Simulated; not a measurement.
## The 1T-MgBr2 monolayer between two gates

Aim: charge, voltage and capacitance of the 1T-MgBr2 monolayer in a field-effect set-up.

Main program and level: unnamed code; plane-wave DFT, PBE-D3(BJ), built-in PAW, in the first sound run; inputs show where later runs differ.

## 1. Set-up

The cell holds 3 atoms: 2 Br and 1 Mg. Cell: a = 3.880 Å, b = 3.880 Å, c = 35.976 Å, α = 90.0°, β = 90.0°, γ = 120.0°. Vacuum lies along c.

## 2. Relaxation

The starting cell is a guess, so the in-plane lattice and the atoms are relaxed first, with the slab cut off from its images along the normal.

File input.yaml:

```yaml
crystal:
  lattice:
    - [3.88, 0.0, 0.0]
    - [-1.94, 3.3601785667, 0.0]
    - [0.0, 0.0, 35.9762123633]
  atoms:
    - { symbol: Br, position: [0.6666666667, 0.3333333333, 0.4655854216] }
    - { symbol: Mg, position: [0.0, 0.0, 0.5] }
    - { symbol: Br, position: [0.3333333333, 0.6666666667, 0.5344145784] }
  periodic: [true, true, false]
kpoints:
  mp_grid: { grid: [12, 12, 1] }
hamiltonian:
  xc: pbe
  dispersion: d3bj
scf:
  occupations: { method: fermi_dirac, width: 0.05 }
  convergence: { dr2_threshold: 1.0e-09 }
relax:
  f_tol: 0.004
  max_steps: 90
  cell: {}
output:
  write_potential: true
  write_density: true
  volumetric_format: npy
```

On the command line:

```
$ dft run input.yaml --threads 8 --pin off --max-ram 12288MiB --backend cpu --events-out ev --progress --plain --runs-dir out
```

Numbers of over 12 decimals in the logs are rounded to 6 here.

What it wrote:

```text
Warning: relax.cell: scf.convergence.dr2_threshold = 1e-9 eV is looser than the 1.92732847507e-10 eV advised for a relaxation that steers and ends on the stress (1e-10 eV for each atom of the cell: 3, times the square of relax.cell.stress_2d_tol = 0.05 N/m over 12.5 Å (the atoms' height at the walk's start and 5 Å past either face), 4.008e-2 GPa, over a crystal's default 0.05). What an SCF threshold leaves in a stress goes as its square root, and in the free energy as the threshold itself, and one threshold admits the most on a small cell: [figures from the program's tests cut] Set scf.convergence.dr2_threshold to 1.92732847507e-10 eV or tighter. [rest of the remark cut]
Engine: dft, aarch64-unknown-linux-gnu
Pseudopotentials: kind: paw
Pseudopotential: Br, paw, valence charge 7, recommended cutoff 420 eV (normal), Br.paw
Pseudopotential: Mg, paw, valence charge 10, recommended cutoff 420 eV (normal), Mg.paw
Functional definition: PBE
  parameter kappa = 0.804
  parameter beta = 0.066725
  exchange = pbe_x(kappa = kappa, mu = beta*pi^2/3)
  correlation = pbe_c(beta = beta)
Crystal: 3 atoms, lattice volume = 469.040 Å³
Basis set: ecut = 420 eV, 9289 PW (Γ), exchange–correlation on 54×54×486 points (8 copies of the dense FFT grid, shifted against one another)
Bands: 16, of which v1, the nominal top of the filled ones, is band 12 counted from 1 (11 counted from 0)
Symmetry: 12 space group operations
Space group: P-3m1 (ITA 164), of the structure as read, at distance tolerance 7.8e-5 Å
k-points: 19 of 144
Non-local potential: Br, projectors of the file, l = 0: 2, l = 1: 2, l = 2: 2
Non-local potential: Mg, projectors of the file, l = 0: 3, l = 1: 2, l = 2: 1
PAW form: soft (Blöchl's): semilocal exchange-correlation on the pseudo side does not see the compensation charge
PAW one-centre angular grid: Br, 110 points (default); XC on 64 Gauss nodes
PAW one-centre angular grid: Mg, 110 points (default); XC on 64 Gauss nodes
Initial density: superposition of atomic densities (neutral atoms: chi_scale 0, normalization atom), corrected by the library's trained network
Initial wavefunctions: pseudopotential atomic-orbital guess
Functional: x = pbe(κ = 0.804, μ = 0.219515), c = pbe(β = 0.066725)
SCF iter   1: F=—  HF=-7494.811458 eV  |F-HF|=—  |Δ(HF+E_count)|=         —  Δρ=2.39e-4  dr2=3.15e-4  ethr=1.77e-3  ⟨swp⟩=16.1  Hψ=3229  notcnv=0
preconditioner: auto → Resta (q_TF=auto, 1.662 Å⁻¹)  ε∞=1.3  [insulator: Δε(μ)=4.982 eV  Ē_g=12.000 eV  σ=0.050 eV  W_gap=1.00  n_scr=18 (ndim 8)  ℏωp=6.9 eV  f_vac=0.816  D(μ)=0.00/eV (n_scr^D=0)  ε∞_Penn≈1.3  vacuum switching on, ρ_ref=1.0e-2 e/Å³]
SCF iter   2: F=—  HF=-7494.813508 eV  |F-HF|=—  |Δ(HF+E_count)|=   2.05e-3  Δρ=1.82e-4  dr2=3.20e-4  ethr=1.31e-6  ⟨swp⟩=4.4  Hψ=1144  notcnv=0
SCF iter   3: F=—  HF=-7494.813558 eV  |F-HF|=—  |Δ(HF+E_count)|=   5.05e-5  Δρ=8.83e-5  dr2=3.36e-5  ethr=1.31e-6  ⟨swp⟩=2.0  Hψ=457  notcnv=0
SCF iter   4: F=—  HF=-7494.813688 eV  |F-HF|=—  |Δ(HF+E_count)|=   1.29e-4  Δρ=2.05e-5  dr2=2.83e-6  ethr=1.40e-7  ⟨swp⟩=3.3  Hψ=671  notcnv=0
SCF iter   5: F=—  HF=-7494.813684 eV  |F-HF|=—  |Δ(HF+E_count)|=   3.56e-6  Δρ=7.17e-6  dr2=4.82e-7  ethr=1.18e-8  ⟨swp⟩=3.1  Hψ=606  notcnv=0
SCF iter   6: F=—  HF=-7494.813769 eV  |F-HF|=—  |Δ(HF+E_count)|=   8.53e-5  Δρ=3.43e-6  dr2=1.63e-7  ethr=2.01e-9  ⟨swp⟩=2.2  Hψ=464  notcnv=0
SCF iter   7: F=—  HF=-7494.813769 eV  |F-HF|=—  |Δ(HF+E_count)|=   4.44e-8  Δρ=1.04e-6  dr2=1.45e-8  ethr=6.78e-10  ⟨swp⟩=2.3  Hψ=448  notcnv=0
SCF iter   8: F=-7494.813769 eV  HF=-7494.813769 eV  |F-HF|=2.06e-10  |Δ(HF+E_count)|=   1.10e-9  Δρ=1.31e-7  dr2=3.42e-10  ethr=4.17e-12  ⟨swp⟩=10.3  Hψ=2553  notcnv=0
SCF 1 converged in 8 iterations: F = -7494.813769 eV  dr2 = 3.42e-10
  greatest PAW one-centre occupation: 1.000 electrons in one spin orbital (limit 2), on the Mg atom at site 1 (counted from 0), in its partial waves of l = 0
relax step   1: F+E_penalty+E_count = -7494.81376922 eV  Δ(F+E_penalty+E_count) = +0.000e0 eV  max|allowed force component| = 1.823e0 eV/Å  Δτ_max = 0.0000 Å  P = +3.295 N/m  Ω = 469.040 Å³  fix = [c, alpha, beta]  reactions: c +0.000 N/m  (8 SCF iters, accepted)
Crystal: 3 atoms, lattice volume = 470.024 Å³
Basis set: ecut = 420 eV, 9313 PW (Γ), exchange–correlation on 54×54×486 points (8 copies of the dense FFT grid, shifted against one another)
Initial density: handed on by an earlier stage of this run
Initial wavefunctions: those handed on with the density
iter 1 solved again at ethr=2.86e-4 eV; its pass at ethr=3.10e-3 eV (dr2=6.86e-2 eV) is discarded
SCF iter   1: F=—  HF=-7495.248192 eV  |F-HF|=—  |Δ(HF+E_count)|=         —  Δρ=2.48e-3  dr2=5.84e-2  ethr=2.86e-4  ⟨swp⟩=2.2  Hψ=2846  notcnv=0
preconditioner: auto → Resta (q_TF=auto, 1.662 Å⁻¹)  ε∞=1.3  [insulator: Δε(μ)=5.007 eV  Ē_g=11.661 eV  σ=0.050 eV  W_gap=1.00  n_scr=18 (ndim 8)  ℏωp=6.9 eV  f_vac=0.806  D(μ)=0.00/eV (n_scr^D=0)  ε∞_Penn≈1.3  vacuum switching on, ρ_ref=9.9e-3 e/Å³]
SCF iter   2: F=—  HF=-7495.233542 eV  |F-HF|=—  |Δ(HF+E_count)|=   1.47e-2  Δρ=1.07e-3  dr2=5.52e-3  ethr=2.43e-4  ⟨swp⟩=3.1  Hψ=538  notcnv=0
SCF iter   3: F=—  HF=-7495.232711 eV  |F-HF|=—  |Δ(HF+E_count)|=   8.31e-4  Δρ=5.10e-4  dr2=1.03e-3  ethr=2.30e-5  ⟨swp⟩=2.6  Hψ=499  notcnv=0
SCF iter   4: F=—  HF=-7495.232721 eV  |F-HF|=—  |Δ(HF+E_count)|=   1.00e-5  Δρ=6.33e-5  dr2=1.52e-5  ethr=4.30e-6  ⟨swp⟩=2.8  Hψ=505  notcnv=0
SCF iter   5: F=—  HF=-7495.232723 eV  |F-HF|=—  |Δ(HF+E_count)|=   1.99e-6  Δρ=1.01e-5  dr2=7.44e-7  ethr=6.34e-8  ⟨swp⟩=3.2  Hψ=633  notcnv=0
SCF iter   6: F=—  HF=-7495.232801 eV  |F-HF|=—  |Δ(HF+E_count)|=   7.85e-5  Δρ=2.60e-6  dr2=2.59e-8  ethr=3.10e-9  ⟨swp⟩=2.8  Hψ=581  notcnv=0
SCF iter   7: F=-7495.232801 eV  HF=-7495.232801 eV  |F-HF|=6.12e-10  |Δ(HF+E_count)|=   1.82e-8  Δρ=4.75e-7  dr2=8.56e-10  ethr=4.17e-12  ⟨swp⟩=10.3  Hψ=2627  notcnv=0
SCF 2 converged in 7 iterations: F = -7495.232801 eV  dr2 = 8.56e-10
relax step   2: F+E_penalty+E_count = -7495.23280106 eV  Δ(F+E_penalty+E_count) = -4.190e-1 eV  max|allowed force component| = 3.786e-1 eV/Å  Δτ_max = 0.1949 Å  P = +0.007 N/m  Ω = 470.024 Å³  energy of the carried Pulay correction = -1.138e-5 eV  fix = [c, alpha, beta]  reactions: c +0.000 N/m  (7 SCF iters, accepted)
Crystal: 3 atoms, lattice volume = 469.086 Å³
iter 1 solved again at ethr=4.71e-5 eV; its pass at ethr=3.10e-3 eV (dr2=1.13e-2 eV) is discarded
SCF iter   1: F=—  HF=-7495.259287 eV  |F-HF|=—  |Δ(HF+E_count)|=         —  Δρ=9.99e-4  dr2=1.11e-2  ethr=4.71e-5  ⟨swp⟩=2.6  Hψ=2551  notcnv=0
preconditioner: auto → Resta (q_TF=auto, 1.662 Å⁻¹)  ε∞=1.4  [insulator: Δε(μ)=4.794 eV  Ē_g=11.512 eV  σ=0.050 eV  W_gap=1.00  n_scr=18 (ndim 8)  ℏωp=6.9 eV  f_vac=0.802  D(μ)=0.00/eV (n_scr^D=0)  ε∞_Penn≈1.4  vacuum switching on, ρ_ref=9.6e-3 e/Å³]
SCF iter   2: F=—  HF=-7495.256462 eV  |F-HF|=—  |Δ(HF+E_count)|=   2.83e-3  Δρ=4.32e-4  dr2=1.08e-3  ethr=4.61e-5  ⟨swp⟩=2.2  Hψ=492  notcnv=0
SCF iter   3: F=—  HF=-7495.256248 eV  |F-HF|=—  |Δ(HF+E_count)|=   2.13e-4  Δρ=2.05e-4  dr2=1.93e-4  ethr=4.50e-6  ⟨swp⟩=2.6  Hψ=466  notcnv=0
SCF iter   4: F=—  HF=-7495.256238 eV  |F-HF|=—  |Δ(HF+E_count)|=   9.74e-6  Δρ=5.74e-5  dr2=1.40e-5  ethr=8.05e-7  ⟨swp⟩=2.4  Hψ=473  notcnv=0
SCF iter   5: F=—  HF=-7495.256225 eV  |F-HF|=—  |Δ(HF+E_count)|=   1.30e-5  Δρ=8.49e-6  dr2=4.99e-7  ethr=5.85e-8  ⟨swp⟩=2.3  Hψ=488  notcnv=0
SCF iter   6: F=—  HF=-7495.256302 eV  |F-HF|=—  |Δ(HF+E_count)|=   7.61e-5  Δρ=1.51e-6  dr2=1.45e-8  ethr=2.08e-9  ⟨swp⟩=3.1  Hψ=608  notcnv=0
SCF iter   7: F=-7495.256302 eV  HF=-7495.256302 eV  |F-HF|=1.22e-10  |Δ(HF+E_count)|=   3.90e-9  Δρ=3.17e-7  dr2=4.24e-10  ethr=4.17e-12  ⟨swp⟩=11.9  Hψ=2306  notcnv=0
SCF 3 converged in 7 iterations: F = -7495.256302 eV  dr2 = 4.24e-10
relax step   3: F+E_penalty+E_count = -7495.25630158 eV  Δ(F+E_penalty+E_count) = -2.350e-2 eV  max|allowed force component| = 6.624e-2 eV/Å  Δτ_max = 0.0751 Å  P = -0.750 N/m  Ω = 469.086 Å³  energy of the carried Pulay correction = -5.319e-7 eV  fix = [c, alpha, beta]  reactions: c -0.000 N/m  (7 SCF iters, accepted)
[...]
relax step   4: F+E_penalty+E_count = -7495.26178933 eV  Δ(F+E_penalty+E_count) = -5.488e-3 eV  max|allowed force component| = 9.777e-3 eV/Å  Δτ_max = 0.0022 Å  P = -0.426 N/m  Ω = 463.944 Å³  energy of the carried Pulay correction = +5.931e-5 eV  fix = [c, alpha, beta]  reactions: c -0.000 N/m  (6 SCF iters, accepted)
[...]
relax step   5: F+E_penalty+E_count = -7495.26493677 eV  Δ(F+E_penalty+E_count) = -3.147e-3 eV  max|allowed force component| = 1.167e-2 eV/Å  Δτ_max = 0.0090 Å  P = +0.020 N/m  Ω = 455.482 Å³  energy of the carried Pulay correction = +1.592e-4 eV  fix = [c, alpha, beta]  reactions: c +0.000 N/m  (6 SCF iters, accepted)
[...]
relax step   6: F+E_penalty+E_count = -7495.26495894 eV  Δ(F+E_penalty+E_count) = -2.217e-5 eV  max|allowed force component| = 1.225e-3 eV/Å  Δτ_max = 0.0017 Å  P = +0.001 N/m  Ω = 455.489 Å³  energy of the carried Pulay correction = +1.592e-4 eV  fix = [c, alpha, beta]  reactions: c +0.000 N/m  (5 SCF iters, accepted)
Initial wavefunctions: pseudopotential atomic-orbital guess (no wavefunctions were taken with the density)
iter 1 solved again at ethr=5.78e-6 eV; its pass at ethr=3.10e-3 eV (dr2=1.39e-3 eV) is discarded
SCF iter   1: F=—  HF=-7495.264732 eV  |F-HF|=—  |Δ(HF+E_count)|=         —  Δρ=6.60e-6  dr2=3.10e-8  ethr=5.78e-6  ⟨swp⟩=3.9  Hψ=4259  notcnv=0
eigensolver tolerance schedule: the retry pair's looser diagonalisation over-reported the residual by 44747.18 of it (diagonalisation noise at an unbounded share of the residual, at the tolerance the schedule requests for it); recorded, not acted on — ethr = c·dr2/N_el stays at c = 1.0e-1
SCF iter   2: F=—  HF=-7495.264798 eV  |F-HF|=—  |Δ(HF+E_count)|=   6.63e-5  Δρ=3.52e-6  dr2=9.27e-9  ethr=1.29e-10  ⟨swp⟩=6.1  Hψ=1162  notcnv=0
SCF iter   3: F=—  HF=-7495.264798 eV  |F-HF|=—  |Δ(HF+E_count)|=   3.19e-8  Δρ=1.46e-6  dr2=1.52e-9  ethr=3.86e-11  ⟨swp⟩=2.6  Hψ=563  notcnv=0
SCF iter   4: F=-7495.264798 eV  HF=-7495.264798 eV  |F-HF|=1.95e-10  |Δ(HF+E_count)|=   7.25e-9  Δρ=1.52e-7  dr2=2.93e-10  ethr=4.17e-12  ⟨swp⟩=16.8  Hψ=2653  notcnv=0
SCF 7 converged in 4 iterations: F = -7495.264798 eV  dr2 = 2.93e-10
relax step   7: F+E_penalty+E_count = -7495.26479809 eV  Δ(F+E_penalty+E_count) = +1.609e-4 eV  max|allowed force component| = 1.269e-3 eV/Å  Δτ_max = 0.0000 Å  P = +0.002 N/m  Ω = 455.489 Å³  fix = [c, alpha, beta]  reactions: c +0.000 N/m  stress off target by 2.08e-3 N/m on what of the cell is left free  SCF on the basis re-selected at this cell (its energy is not comparable with the rows above)  (4 SCF iters)
basis re-selected at this cell: Δ(F+E_penalty+E_count) = +1.609e-4 eV, ΔP = +0.001 N/m vs the last step (what re-selecting the basis moved, of the pressure what is left beyond the Pulay correction that the steps carried, after the strain that the cell walked since its last selection, with what the two solves' SCF thresholds leave and, on support functions, any second-order correction that the steps lacked; it is no m [...]
SCF converged after 4 iterations
Free energy (F): -7495.264798 eV
Harris-Foulkes:  -7495.264798 eV  (|F-HF|=1.95e-10)
Internal energy: -7495.264798 eV  (E = F + TS)
E sigma→0 (E₀):  -7495.264798 eV
Fermi energy:    -4.854859 eV
--- Per-component energies (eV) ---
  E_band       = -639.228683
  E_kinetic    = 343.959541
  E_local      = -33096.050449  (includes V_loc(G=0)·N_el)
  E_nonlocal   = 236.095457
  E_hartree    = 16087.279171
  E_xc         = -558.778426
  E_vxc        = -245.552868  (∫ρ·V_xc dr)
  E_paw        = -4786.202658  (= ΣΔE_a)
  E_vpaw       = -52.239914  (= ΣTr[D̂ρ^β])
  E_aug_tail   = -0.000007  (compensation charges beyond the density's cutoff)
  E_ewald      = 14279.019841
  E_disp       = -0.587269  (pairwise vdW)
  E_smearing   = -0.000000  (= −TS)
  E_closure    = 0.000000  (closes the sum)
  Σ components = -7495.264798   (vs F -7495.264798, Δ=0.00e0)
--- Forces (eV/Å), atoms counted from 1 ---
  atom   1  Br     0.00000000    -0.00000000    -0.00126866
  atom   2  Mg     0.00000000     0.00000000     0.00000000
  atom   3  Br     0.00000000     0.00000000     0.00126866
  max |Σ_I F_I| component: 0.00e0 eV/Å
--- 2D stress c σ (N/m, compression-positive) ---
        0.002080       0.000000      -0.000000
        0.000000       0.002080      -0.000000
       -0.000000      -0.000000       0.000000
  P = ½ c Tr σ = 0.0021 N/m
--- Band table (eV; the first three rows and the last of 19) ---
  k-point 0: bands = [... 8 lower, -7.6441, -7.6441, -7.3297, -7.3297, -2.4810, -1.2654 (-1.2654°), -0.3093, -0.1592]
  k-point 1: bands = [... 8 lower, -7.7167, -7.7130, -7.5493, -7.3513, -2.2086, -0.9853 (-0.9853°), -0.2270, -0.0853]
  k-point 2: bands = [... 8 lower, -8.0574, -7.8798, -7.7219, -7.4233, -1.6220, -0.5087 (-0.5087°), -0.0321, 0.1491]
  k-point 18: bands = [... 8 lower, -9.6797, -9.0811, -7.9967, -7.9967, -0.9502, 0.7611, 0.7611, 2.2523]
  ° read free of the cell's end (the report's vacuum.weakly_bound_levels)
--- Relaxed structure (6 steps of the walk, 6 accepted, 1 SCFs on fresh bases) ---
  F+E_penalty+E_count = -7495.26479809 eV   max|allowed force component| = 1.269e-3 eV/Å   (the final SCF, on the basis selected at the relaxed cell)
  cell:  # Å, volume = 455.4885 Å³
    - [3.823541, 0, 0]
    - [-1.911770, 3.311283, 0]
    - [0, 0, 35.9762123633]
  atoms:
    - { symbol: Br, position: [0.666667, 0.333333, 0.457844] }
    - { symbol: Mg, position: [0, 0, 0.5] }
    - { symbol: Br, position: [0.333333, 0.666667, 0.542156] }
```

Run time: 8.7 s. Hardware: 8 threads of Arm Neoverse V2, shared host; peak memory 0.91 GiB.

The steps of the relaxation:

```
step  energy less that of the first step (eV)  largest force component (eV/Å)  volume (Å³)
   1                                   0.0000                          1.8227       469.04
   2                                  -0.4190                          0.3786       470.02
   3                                  -0.4425                          0.0662       469.09
   4                                  -0.4480                          0.0098       463.94
   5                                  -0.4512                          0.0117       455.48
   6                                  -0.4512                          0.0012       455.49
  7*                                  -0.4510                          0.0013       455.49
```

Relaxation steps marked * repeat the geometry before them on a plane-wave basis chosen anew for their cell, so energy and pressure can jump there.

Forces are held to the 12 operations that the run works with; a distortion that breaks them can't arise in this run.

```
cell as run  before  after  change
      a (Å)   3.880  3.824  -1.5 %
      b (Å)   3.880  3.824  -1.5 %
```

The atoms that moved most (Å, along periodic axes as changes of fractional coordinates times the final cell, across vacuum about the mean position):

```
atom     dx     dy      dz  length
 Br1  0.000  0.000  -0.279   0.279
 Br3  0.000  0.000   0.279   0.279
```

Final coordinates:

```xyz
3
Lattice="3.8235 0.0000 0.0000 -1.9118 3.3113 0.0000 0.0000 0.0000 35.9762" Properties=species:S:1:pos:R:3
Br    1.9118    1.1038   16.4715
Mg    0.0000    0.0000   17.9881
Br    0.0000    2.2075   19.5047
```

Numbers from this step:

```
gap on the k-mesh : 4.849 eV
```

The lattice constant a goes from 3.880 to 3.824 Å.

[end of part 1 of 4]

[Logs are printed without paths, hosts, clocks, repeated set-up lines and the standing remarks that a program may print on its own settings, such as how far it seeks lower states.]

[Hosts, paths, dates, database ids (printed as entryN), source tags and the programs' standing remarks are cut or masked in the printed files.]

[Maps of the electrostatic potential energy from the program leave out the sawtooth potential of an applied field or a dipole correction, so their vacuum need not be flat; planar profiles and work functions include it.]
